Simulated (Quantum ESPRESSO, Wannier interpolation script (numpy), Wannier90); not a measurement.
# 2H TaSSe monolayer: intrinsic spin Hall effect, part 2 of 3

How well does 2H TaSSe monolayer turn a charge current into a spin current?

Quantum ESPRESSO and Wannier90; PBE, plane waves, spinors with spin–orbit coupling; Wannier interpolation.

So far. Step 3 (Relaxation): Over 7 geometries the lattice constant goes from 3.412 to 3.403 Å and the thickness between the outer atoms from 3.22 to 3.24 Å; the total force ends at 0.0038 eV/Å. Step 4 (The state with spin–orbit coupling): The run, held to time reversal, converged; its Fermi energy lies at 0.46 eV on this program's zero.

**8. Wannier90**

Level of this step: PBE plane-wave DFT on spinors with spin-orbit coupling, PseudoDojo norm-conserving fully relativistic potentials; Wannier functions (Wannier90).

The subspace is chosen for smoothness across the zone with the frozen states kept; with no localisation steps the functions are the projections of the trial orbitals on that subspace.

The input, w.win:

```
num_wann = 28
num_bands = 94
exclude_bands = 1-18
dis_win_max = 21.74
dis_froz_max = 3.46
dis_num_iter = 100
dis_conv_tol = 1e-7
dis_mix_ratio = 0.8
num_iter = 0
conv_tol = 1e-6
conv_window = 4
num_print_cycles = 50
guiding_centres = true
spinors = true
spn_formatted = true
write_u_matrices = true
begin projections
f=-0.000000,-0.000000,0.504386:s;d
f=0.333333,0.666667,0.594964:s;p
f=0.333333,0.666667,0.400650:s;p
end projections
begin unit_cell_cart
ang
 3.40258224 0.00000000 0.00000000
 -1.70129112 2.94672266 0.00000000
 0.00000000 0.00000000 16.66000000
end unit_cell_cart
begin atoms_frac
Ta -0.00000000 -0.00000000 0.50438555
S 0.33333333 0.66666667 0.59496449
Se 0.33333333 0.66666667 0.40064996
end atoms_frac
mp_grid = 5 5 1
begin kpoints
 0.0000000000 0.0000000000 0.0000000000
 0.0000000000 0.2000000000 0.0000000000
 0.0000000000 0.4000000000 0.0000000000
 ... (the rest of the uniform mesh)
end kpoints
```

Launch:

```bash
$ OMP_NUM_THREADS=1 mpirun -n 4 wannier90.x w > wannier90.out
```

What it wrote:

```text
[excerpt: banners, tables of k-points and intermediate centres left out]
                                    SYSTEM
                                    ------
                              Lattice Vectors (Ang)
                    a_1     3.402582   0.000000   0.000000
                    a_2    -1.701291   2.946723   0.000000
                    a_3     0.000000   0.000000  16.660000
                   Unit Cell Volume:     167.04093  (Ang^3)
                        Reciprocal-Space Vectors (Ang^-1)
                    b_1     1.846593   1.066131  -0.000000
                    b_2     0.000000   2.132262   0.000000
                    b_3     0.000000  -0.000000   0.377142
 *----------------------------------------------------------------------------*
 |   Site       Fractional Coordinate          Cartesian Coordinate (Ang)     |
 +----------------------------------------------------------------------------+
 | ta   1   0.00000   0.00000   0.50439   |    0.00000   0.00000   8.40306    |
 | s    1   0.33333   0.66667   0.59496   |   -0.00000   1.96448   9.91211    |
 | se   1   0.33333   0.66667   0.40065   |   -0.00000   1.96448   6.67483    |
 *----------------------------------------------------------------------------*
                                ------------
[... cut ...]
  WF centre and spread   10  (  0.000000, -0.148336,  8.419813 )     1.69030378
  WF centre and spread   11  (  0.000000,  0.148556,  8.419813 )     1.69044246
  WF centre and spread   12  (  0.000000,  0.148556,  8.419813 )     1.69044246
  WF centre and spread   13  ( -0.000016,  1.964491,  9.875026 )     1.29223781
  WF centre and spread   14  ( -0.000016,  1.964491,  9.875026 )     1.29223781
  WF centre and spread   15  ( -0.000000,  1.964482,  9.793171 )     1.99770060
  WF centre and spread   16  ( -0.000000,  1.964482,  9.793171 )     1.99770060
  WF centre and spread   17  (  0.000017,  2.058995,  9.723401 )     1.85718083
  WF centre and spread   18  (  0.000017,  2.058995,  9.723401 )     1.85718083
  WF centre and spread   19  ( -0.000001,  1.866681,  9.723401 )     1.85730563
  WF centre and spread   20  ( -0.000001,  1.866681,  9.723401 )     1.85730563
  WF centre and spread   21  ( -0.000015,  1.964491,  6.680645 )     1.02113987
  WF centre and spread   22  ( -0.000015,  1.964491,  6.680645 )     1.02113987
  WF centre and spread   23  ( -0.000001,  1.964483,  6.621393 )     1.65653683
  WF centre and spread   24  ( -0.000001,  1.964483,  6.621393 )     1.65653683
  WF centre and spread   25  (  0.000014,  1.902287,  6.595219 )     1.50834540
  WF centre and spread   26  (  0.000014,  1.902287,  6.595219 )     1.50834540
  WF centre and spread   27  ( -0.000001,  2.028436,  6.595218 )     1.50837386
  WF centre and spread   28  ( -0.000001,  2.028436,  6.595218 )     1.50837386
  Sum of centres and spreads ( -0.000014, 31.428305,229.839792 )    47.02614305
         Spreads (Ang^2)       Omega I      =    32.351677025
        ================       Omega D      =     0.103574536
                               Omega OD     =    14.570891454
    Final Spread (Ang^2)       Omega Total  =    47.026143015
 Writing checkpoint file w.chk... done
 *---------------------------------------------------------------------------*
 |                               PLOTTING                                    |
 *---------------------------------------------------------------------------*
 *===========================================================================*
 *===========================================================================*
 All done: wannier90 exiting
```

Wannier90's subspace iteration was stopped at its cap, which is common practice; the check of the interpolation is the first test of the model.

Read from the output:

```
gauge-invariant spread : 32.35 Å²
diagonal spread        : 0.1036 Å²
off-diagonal spread    : 14.57 Å²
total spread           : 47.03 Å²
```

**9. Check of the interpolation**

Before any sum the model is held against the path.

The input, w.win:

```
(the same file with)
geninterp = true
```

Launch:

```bash
$ OMP_NUM_THREADS=1 postw90.x w > geninterp.out
```

What it wrote:

```text
[excerpt: banners, tables of k-points and intermediate centres left out]
                                    SYSTEM
                                    ------
                              Lattice Vectors (Ang)
                    a_1     3.402582   0.000000   0.000000
                    a_2    -1.701291   2.946723   0.000000
                    a_3     0.000000   0.000000  16.660000
                   Unit Cell Volume:     167.04093  (Ang^3)
                        Reciprocal-Space Vectors (Ang^-1)
                    b_1     1.846593   1.066131  -0.000000
                    b_2     0.000000   2.132262   0.000000
                    b_3     0.000000  -0.000000   0.377142
 *----------------------------------------------------------------------------*
 |   Site       Fractional Coordinate          Cartesian Coordinate (Ang)     |
 +----------------------------------------------------------------------------+
 | ta   1   0.00000   0.00000   0.50439   |    0.00000   0.00000   8.40306    |
 | s    1   0.33333   0.66667   0.59496   |   -0.00000   1.96448   9.91211    |
 | se   1   0.33333   0.66667   0.40065   |   -0.00000   1.96448   6.67483    |
 *----------------------------------------------------------------------------*
 *-------------------------------- POSTW90 -----------------------------------*
 |  Number of Wannier Functions               :                28             |
 |  Number of electrons per state             :                 1             |
 |  Scissor shift applied to conduction bands :             0.000             |
 |  Number of valence bands                   :       not defined             |
 |  Fermi energy (eV)                         :             0.000             |
 |  Output verbosity (1=low, 5=high)          :                 1             |
[... cut ...]
 *----------------------------------------------------------------------------*
 *----------------------------------------------------------------------------*
 *------------------------Generic Band Interpolation--------------------------*
 |  Compute Properties at given k-points      :                 T             |
 |  Calculate band gradients                  :                 F             |
 |  Write data into a single file             :                 T             |
 *----------------------------------------------------------------------------*
 *---------------------------------- K-MESH ----------------------------------*
 +----------------------------------------------------------------------------+
 |                    Distance to Nearest-Neighbour Shells                    |
 |                    ------------------------------------                    |
 |          Shell             Distance (Ang^-1)          Multiplicity         |
 |          -----             -----------------          ------------         |
 +----------------------------------------------------------------------------+
 | The b-vectors are chosen automatically                                     |
 | The following shells are used:                       1,  2                 |
 +----------------------------------------------------------------------------+
 |                        Shell   # Nearest-Neighbours                        |
 |                        -----   --------------------                        |
 |                          1               2                                 |
 |                          2               6                                 |
 +----------------------------------------------------------------------------+
 | Completeness relation is fully satisfied [Eq. (B1), PRB 56, 12847 (1997)]  |
 +----------------------------------------------------------------------------+
 |                  b_k Vectors (Ang^-1) and Weights (Ang^2)                  |
 |                  ----------------------------------------                  |
 |            No.         b_k(x)      b_k(y)      b_k(z)        w_b           |
 |            ---        --------------------------------     --------        |
 +----------------------------------------------------------------------------+
 |                           b_k Directions (Ang^-1)                          |
 |                           -----------------------                          |
 |            No.           x           y           z                         |
 |            ---        --------------------------------                     |
 +----------------------------------------------------------------------------+
 Reading restart information from file w.chk :
 written on   at 00:09:12 ... done
 *---------------------------------------------------------------------------*
 |                      Generic Band Interpolation routines                  |
 *---------------------------------------------------------------------------*
 |                                All done.                                  |
 *---------------------------------------------------------------------------*
 *===========================================================================*
 *===========================================================================*
 All done: postw90 exiting
```

Wannier model against the run's bands. Electronic bands along the path, in eV, zero at the Fermi level; # counts the bands kept:

```csv
point,#9,#10,#11,#12,#13,#14,#15,#16
Γ,-1.02,-1.02,-0.83,-0.83,0.91,0.91,3.26,3.26
halfway,-1.52,-1.47,-1.25,-1.21,-0.05,-0.02,2.57,2.83
M,-1.65,-1.65,-0.98,-0.98,-0.24,-0.24,3.26,3.26
halfway,-2.49,-2.26,-1.63,-1.62,0.04,0.31,2.78,2.95
K,-2.89,-2.70,-1.78,-1.73,0.43,0.80,2.13,2.16
halfway,-1.93,-1.76,-1.16,-1.00,-0.13,0.03,2.39,2.54
Γ,-1.02,-1.02,-0.83,-0.83,0.91,0.91,3.26,3.26
```

The same for DFT:

```csv
point,#9,#10,#11,#12,#13,#14,#15,#16
Γ,-1.02,-1.02,-0.83,-0.83,0.91,0.91,3.05,3.05
M,-1.64,-1.64,-1.03,-1.03,-0.32,-0.32,3.21,3.21
K,-2.87,-2.71,-1.80,-1.75,0.43,0.79,2.15,2.17
Γ,-1.02,-1.02,-0.83,-0.83,0.91,0.91,3.05,3.05
```

This step gave:

- miss along the path near the Fermi energy, r.m.s.: 0.0246 eV
- miss along the path near the Fermi energy, largest: 0.0751 eV

**10. Sums over the zone**

Now the model is summed over the zone. Several meshes show the convergence; the finer ones use the symmetry of the state to skip equivalent points.

A script takes Wannier90's subspace and gauge as they are, with no iterations of its own, and reads the exact spin matrices. Pairs of states closer than 0.02 eV are damped in the spin and orbital sums (the key broadening serves the optics alone). Meshes are rounded to multiples of the Wannier mesh, and the results are averaged over the point group, which imposes its zeros and equalities. The cell holds 16.7 Å along the normal, vacuum included. Logs give S/cm of that cell; tables and results give the sheet's conductance, and components with a current or field along the normal have no meaning.

The input, berry.in:

```
seed = w
model = wannier90
reduce_mesh = true
fermi_energy = 0.45702
temperature = 100
threads = 4
electrons = 17
meshes = 55 55 1  120 120 1  180 180 1
outer_window = -13.82 21.74
frozen_window = -13.82 3.46
broadening = 0.2
plane = -0.5 -0.5 -0.0  1 0 0  0 1 0
plane_points = 61
node_window = 0.2
node_mesh = 14
```

Launch:

```bash
$ python berry.py berry.in
```

What it wrote:

```text
Wannier interpolation of Berry-phase quantities

 bands 94, functions 28, k-points 25 (5 5 1), neighbours 8
 states in the outer window: 76 to 92; frozen: 18 to 21
 subspace: Omega_I = 32.3517 A^2 [...]; least singular value of the projections 2.20e-01; [...]; share on the trial orbitals 0.9173
 total spread 47.0261 A^2
   n      centre (A)                     spread (A^2)
   1    0.0000    0.0000    7.6203     2.5338
   2    0.0000    0.0000    7.6203     2.5338
   3    0.0000    0.0000    8.3623     1.7668
   4    0.0000    0.0000    8.3623     1.7668
   5    0.0000    0.0211    8.2451     1.5665
   6    0.0000    0.0211    8.2451     1.5665
[...]
sums are averaged over 12 operations of the point group (6 with time reversal)
 Fermi level of the model for 17 electrons at 100 K: 0.4589 eV (+2 meV from the typed one)
 model ready after 1 s

 anomalous Hall conductivity at the Fermi level (S/cm)
   mesh            T = 0: yz          zx          xy    |  T: yz          zx          xy       seconds   points summed
   55   55    1          0.0         0.0         0.0  |         0.0         0.0         0.0       1.1      3025
  120  120    1          0.0         0.0         0.0  |         0.0         0.0         0.0       0.6      1525
  180  180    1          0.0         0.0         0.0  |         0.0         0.0         0.0       1.1      3175
 mesh 55 55 1: spin Hall z:xy x:yz y:zx     -21.9      11.7       9.5; orbital     197.3      -8.7     121.5; Nernst   0.000   0.000   0.000
 mesh 120 120 1: spin Hall z:xy x:yz y:zx     -22.4      11.5       9.1; orbital     196.6      -8.6     122.1; Nernst   0.000   0.000   0.000
 mesh 180 180 1: spin Hall z:xy x:yz y:zx     -20.2      11.5       9.2; orbital     196.6      -8.6     122.2; Nernst   0.000   0.000   0.000
 largest part removed by the averaging on the shifted mesh 55 55 1 (noise of model and mesh): ahc 0, shc 18, ohc 3

 at the Fermi level, T = 100 K: states below 17.000, density of states 2.830 /eV a cell
[...]
plasma energies xx yy zz (eV):    2.072    2.072    0.000
[...]
spin Hall conductivity ((hbar/e) S/cm); rows current, columns field
   x        62.1        0.0        0.0
             0.0      -62.1       11.5
             0.0       -9.2        0.0
   y         0.0      -62.1      -11.5
           -62.1        0.0        0.0
             9.2        0.0        0.0
   z         0.0      -20.2        0.0
            20.2        0.0        0.0
             0.0        0.0        0.0
 orbital (atom-centred) Hall conductivity ((hbar/e) S/cm); rows current, columns field
   x        57.2        0.0        0.0
             0.0      -57.2       -8.6
             0.0     -122.2        0.0
   y         0.0      -57.2        8.6
           -57.2        0.0        0.0
           122.2        0.0        0.0
   z         0.0      196.6        0.0
          -196.6        0.0        0.0
             0.0        0.0        0.0
 Berry curvature dipole D_ab:   0.0000   0.0011   0.0000  -0.0011   0.0000   0.0000   0.0000   0.0000   0.0000

[...]
curvature map on 61 x 61 points: largest |Omega| x y z (A^2)        1.4        1.6        3.5

 touching points of neighbouring bands within 0.2 eV: 0 found (0 s; the search isn't exhaustive)
    k (fractional)              lower band  E-EF (eV)  Chern number

 done after 5 s
```

Elapsed: 5.9 s, on 4 threads; peak memory 0.19 GiB.

The model follows the run's bands within 1.5 eV of the Fermi energy to 25 meV r.m.s. and 75 meV at worst, inside the 50 and 400 meV that were set as limits.

On the meshes from coarse to fine the spin Hall component z:xy at 100 K reads -0.094, -0.096 and -0.087 (hbar/e) e²/h. The value is small, and the last step changes it by about 0.009.

T = 100 K, mesh [180, 180, 1]. Spin Hall conductivity, z:xy against shift of the Fermi energy, zero at the neutral filling:

```csv
shift of the Fermi energy (eV),"spin Hall conductivity, z:xy ((hbar/e) e²/h)"
-1.50,-0.717
-1.35,-0.072
-1.20,-0.559
-1.05,0.671
-0.95,0.5
-0.80,0.035
-0.65,0.034
-0.50,0.035
-0.35,0.112
-0.20,-0.034
-0.05,-0.107
0.00,-0.087
0.05,-0.05
0.20,0
0.35,-0.034
0.50,-0.023
0.65,0.082
0.80,0.207
0.95,0.035
1.05,0.034
1.20,0.034
1.35,0.034
1.50,0.034
```

(Continued in part 3 of 3.)

[Logs and program files are shortened in this print: banners, set-up blocks, solver, clock and traceback lines can be left out without a mark of their own.]

[Logs are printed without paths, hosts, clocks, repeated set-up lines and the standing remarks that a program may print on its own settings, such as how far it seeks lower states.]

[Hosts, paths, dates, database ids (printed as entryN), source tags and the programs' standing remarks are cut or masked in the printed files.]

[Where a cell is said to come from a database of computed structures, the database is the Materials Project.]

[Lattice constants of own cells that a recipe calls measured were typed without a cited source.]

[This study's Quantum ESPRESSO runs used version 7.5.]
